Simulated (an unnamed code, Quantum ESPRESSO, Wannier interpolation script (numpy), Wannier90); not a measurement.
# Do two codes agree on the Hall response of 2H MnSe2 monolayer?, part 3 of 3

The same cell of 2H MnSe2 monolayer goes through two programs. Which numbers are robust?

unnamed code, and Quantum ESPRESSO with Wannier90; PBE, plane waves, spinors with spin–orbit coupling; Wannier interpolation.

So far. Step 7 (Sums over the zone): On the meshes from coarse to fine the spin Hall component z:xy at 100 K reads 0.002, 0.002 and 0.002 (hbar/e) e²/h. The value is small. Step 8 (The state with spin–orbit coupling, Quantum ESPRESSO): The run ends ferromagnetic, in the typed pattern.

### Step 12. Sums over the zone

Level of this step: Wannier interpolation of PBE plane-wave DFT on spinors with spin-orbit coupling, PseudoDojo norm-conserving fully relativistic potentials; rigid bands, intrinsic parts; majority spin along the axis (Wannier interpolation script (numpy)).

The same sums are made on Wannier90's model.

A script takes Wannier90's subspace and gauge as they are, with no iterations of its own, and reads the exact spin matrices. Pairs of states closer than 0.02 eV are damped in the spin and orbital sums (the key broadening serves the optics alone). Meshes are rounded to multiples of the Wannier mesh, and the results are averaged over the point group, which imposes its zeros and equalities. The cell holds 16.4 Å along the normal, vacuum included. Logs give S/cm of that cell; tables and results give the sheet's conductance, and components with a current or field along the normal have no meaning. The axis is that of the majority spin, which the programs print as a positive magnetization.

berry.in

```
seed = w
model = wannier90
reduce_mesh = true
fermi_energy = 1.15397
temperature = 100
threads = 4
electrons = 19
moments = -0.000 -0.000 2.472  0.000 -0.000 -0.136  -0.000 0.000 -0.136
meshes = 55 55 1  120 120 1  180 180 1
outer_window = -13.94 21.83
frozen_window = -13.94 4.15
broadening = 0.1
plane = -0.5 -0.5 -0.0  1 0 0  0 1 0
plane_points = 61
node_window = 0.2
node_mesh = 14
```

Run with:

```sh
> python berry.py berry.in
```

The program printed:

```text
Wannier interpolation of Berry-phase quantities

 bands 94, functions 28, k-points 25 (5 5 1), neighbours 8
 states in the outer window: 76 to 93; frozen: 26 to 26
 subspace: Omega_I = 28.6594 A^2 [...]; least singular value of the projections 3.88e-01; [...]; share on the trial orbitals 0.9659
 total spread 39.0314 A^2
   n      centre (A)                     spread (A^2)
   1    0.0000    0.0000    8.1750     2.1346
   2    0.0000    0.0000    8.1750     2.2701
   3    0.0000    0.0000    8.1750     0.6642
   4    0.0000    0.0000    8.1750     0.9370
   5    0.0000   -0.0046    8.1750     0.6401
   6    0.0000   -0.0080    8.1750     0.7720
[...]
sums are averaged over 12 operations of the point group (6 with time reversal)
 Fermi level of the model for 19 electrons at 100 K: 1.1442 eV (-10 meV from the typed one)
 model ready after 1 s

 anomalous Hall conductivity at the Fermi level (S/cm)
   mesh            T = 0: yz          zx          xy    |  T: yz          zx          xy       seconds   points summed
   55   55    1          0.0         0.0       -35.4  |         0.0         0.0       -34.9       1.0      3025
  120  120    1          0.0         0.0       -35.2  |         0.0         0.0       -34.3       1.0      2725
  180  180    1          0.0         0.0       -34.2  |         0.0         0.0       -34.3       1.9      5875
 mesh 55 55 1: spin Hall z:xy x:yz y:zx       0.7       0.8       0.3; orbital     307.8    -189.6      22.8; Nernst   0.000   0.000   0.041
 mesh 120 120 1: spin Hall z:xy x:yz y:zx       0.3       0.8       0.3; orbital     306.9    -189.0      23.1; Nernst   0.000   0.000   0.044
 mesh 180 180 1: spin Hall z:xy x:yz y:zx       0.3       0.7       0.3; orbital     307.1    -188.5      23.0; Nernst   0.000   0.000   0.039
 largest part removed by the averaging on the shifted mesh 55 55 1 (noise of model and mesh): ahc 0, shc 0, ohc 1

 at the Fermi level, T = 100 K: states below 18.999, density of states 2.684 /eV a cell
 anomalous Nernst conductivity yz zx xy (A/(m K)):     0.000     0.000     0.039
 plasma energies xx yy zz (eV):    2.253    2.253    0.000
 spin moment of the model (muB):    0.000    0.000    2.253
 orbital moment about the atoms (muB):   0.0000   0.0000   0.0902
 spin Hall conductivity ((hbar/e) S/cm); rows current, columns field
   x         0.0        0.0        0.0
             0.0        0.0        0.7
             0.0       -0.3        0.0
   y         0.0        0.0       -0.7
             0.0        0.0        0.0
             0.3        0.0        0.0
   z         0.0        0.3        0.0
            -0.3        0.0        0.0
             0.0        0.0        0.0
 orbital (atom-centred) Hall conductivity ((hbar/e) S/cm); rows current, columns field
   x         0.0        0.0        0.0
             0.0        0.0     -188.5
             0.0      -23.0        0.0
   y         0.0        0.0      188.5
             0.0        0.0        0.0
            23.0        0.0        0.0
   z         0.0      307.1        0.0
          -307.1        0.0        0.0
             0.0        0.0        0.0
[...]
curvature map on 61 x 61 points: largest |Omega| x y z (A^2)        0.0        0.0        6.6

 touching points of neighbouring bands within 0.2 eV: 14 found (0 s; the search isn't exhaustive)
    k (fractional)              lower band  E-EF (eV)  Chern number
  -0.0611   0.2964   0.0000       19       0.018 line or unresolved
   0.2964  -0.0611   0.0000       19       0.018 line or unresolved
   0.1539  -0.2772   0.0000       19       0.115 line or unresolved
  -0.2772   0.1540   0.0000       19       0.115 line or unresolved
  -0.1365  -0.1321   0.0000       20       0.175 line or unresolved
  -0.1123   0.2703   0.0000       20       0.169 line or unresolved
   0.2703  -0.1125   0.0000       20       0.169 line or unresolved
  -0.2701   0.1560   0.0000       20       0.180 line or unresolved
   0.1560  -0.2701   0.0000       20       0.180 line or unresolved
   0.2363   0.0654   0.0000       19      -0.014 line or unresolved
   0.0654   0.2363   0.0000       19      -0.014 line or unresolved
   0.3076  -0.2699   0.0000       19      -0.061 line or unresolved
  -0.2699   0.3076   0.0000       19      -0.061 line or unresolved
   0.1341   0.1363   0.0000       20       0.171 line or unresolved

 done after 7 s
```

Run time: 7.2 s. Hardware: 4 threads of Arm Neoverse V2, shared host; peak memory 0.19 GiB; 20 s of CPU time.

The model follows the run's bands within 1.5 eV of the Fermi energy to 18 meV r.m.s. and 62 meV at worst, inside the 50 and 400 meV that were set as limits.

On the meshes from coarse to fine the Hall conductance at 100 K reads -0.147, -0.145 and -0.145 e²/h. The last step changes it by under 1 %, so at the Fermi energy the sum has settled for this model.

On the meshes from coarse to fine the spin Hall component z:xy at 100 K reads 0.003, 0.001 and 0.001 (hbar/e) e²/h. The value is small.

### Step 13. Side by side

Potentials: norm-conserving in the unnamed code, norm-conserving in Quantum ESPRESSO (the same PseudoDojo files). Cutoffs 1040 and 1115.7 eV, self-consistent meshes 7×7×1 and 7×7×1, smearing 0.05 and 0.05 eV.

```tsv
quantity	unnamed code	Quantum ESPRESSO
Hall conductivity, xy (e²/h)	-0.144	-0.145
spin Hall conductivity ((hbar/e) e²/h)	0.002	0.001
miss along the path near the Fermi energy, r.m.s. (eV)	0.01566	0.0177
```

The runs together. The anomalous Hall conductivity by shift of the Fermi energy, zero at the neutral filling:

```tsv
shift of the Fermi energy (eV)	unnamed code (e²/h)	Quantum ESPRESSO (e²/h)
-1.50	-0.203	-0.109
-1.40	0.371	0.161
-1.35	0.512	0.42
-1.25	0.533	0.674
-1.20	0.149	0.269
-1.10	-0.005	0.005
-1.00	0.019	0.03
-0.95	0.032	0.042
-0.85	0.05	0.063
-0.75	-0.038	-0.019
-0.70	-0.112	-0.096
-0.60	-0.038	-0.05
-0.55	0.006	-0.003
-0.45	0.019	0.016
-0.35	0.003	0.003
-0.30	-0.007	-0.005
-0.20	-0.052	-0.049
-0.10	-0.079	-0.095
-0.05	-0.116	-0.115
0.00	-0.144	-0.145
0.05	-0.149	-0.172
0.10	-0.247	-0.373
0.20	-0.366	-0.428
0.30	0.577	0.655
0.35	0.06	-0.138
0.45	-0.299	-0.302
0.55	-0.31	-0.329
0.60	-0.343	-0.365
0.70	-0.409	-0.436
0.75	-0.445	-0.473
0.85	-0.53	-0.558
0.95	-0.635	-0.656
1.00	-0.696	-0.715
1.10	-0.847	-0.851
1.20	-0.868	-0.861
1.25	-0.249	-0.289
1.35	-1.60	-1.36
1.40	-1.13	-1.01
1.50	0.528	0.25
```

### Step 14. Size in conductance quanta

The log gives -34.3 S/cm for a cell 16.35 Å high. A sheet's conductance is that value times the height: -34.3 S/cm × 16.35×10⁻⁸ cm = -0.560×10⁻⁵ S. One quantum is e²/h = 3.874×10⁻⁵ S, so the sheet carries -0.145 e²/h, whatever the vacuum.

### Step 15. Outcome

- Hall conductivity, xy, the unnamed code: -0.144 e²/h
- Hall conductivity, xy, Quantum ESPRESSO: -0.145 e²/h
- spin Hall conductivity, the unnamed code: 0.002 (hbar/e) e²/h
- spin Hall conductivity, Quantum ESPRESSO: 0.001 (hbar/e) e²/h

**Reading.** The Hall conductivities, -0.144 and -0.145, differ by 0.69 % of the larger, which lies inside the last mesh step of the sums (0.033), so no difference between the programs is shown. At the Fermi energy the spin Hall values are small in both programs, 0.002 and 0.001. In doubt for the unnamed code: the Hall value (not converged in the mesh) and the spin Hall value (on the coarsest mesh the averaging over the point group removed a part that isn't small against it). A shift of the Fermi energy by ±0.1 eV moves the largest component of the unnamed-code model between -0.247 and -0.079 e²/h, so doping, disorder or another functional can change it much. Over the scan the two curves (xy) lie furthest apart at a shift of 1.45 eV (-0.643 against -0.333), which is 19 % of the larger curve's peak. Both models are summed by one script on like meshes, so this tests the states and the Wannier functions, not the sum. The spin operators differ too: projected for the unnamed code, exact for Quantum ESPRESSO. The self-consistent runs give net moments of 2.22 and 2.22 μB a cell. In the results only the spin Hall component with the spin along the moments is given; where spin–orbit splittings are small, it also hangs on the damping of close pairs (0.02 eV here). Only the intrinsic part is computed; wherever there are carriers, scattering adds side-jump and skew parts of either sign. The typed magnetic state was kept; it was not shown to be the lowest, and a real sample may order otherwise.

[Logs and program files are shortened in this print: banners, set-up blocks, solver, clock and traceback lines can be left out without a mark of their own.]

[Logs are printed without paths, hosts, clocks, repeated set-up lines and the standing remarks that a program may print on its own settings, such as how far it seeks lower states.]

[Hosts, paths, dates, database ids (printed as entryN), source tags and the programs' standing remarks are cut or masked in the printed files.]

[Where a cell is said to come from a database of computed structures, the database is the Materials Project.]

[Lattice constants of own cells that a recipe calls measured were typed without a cited source.]

[This study's Quantum ESPRESSO runs used version 7.5.]
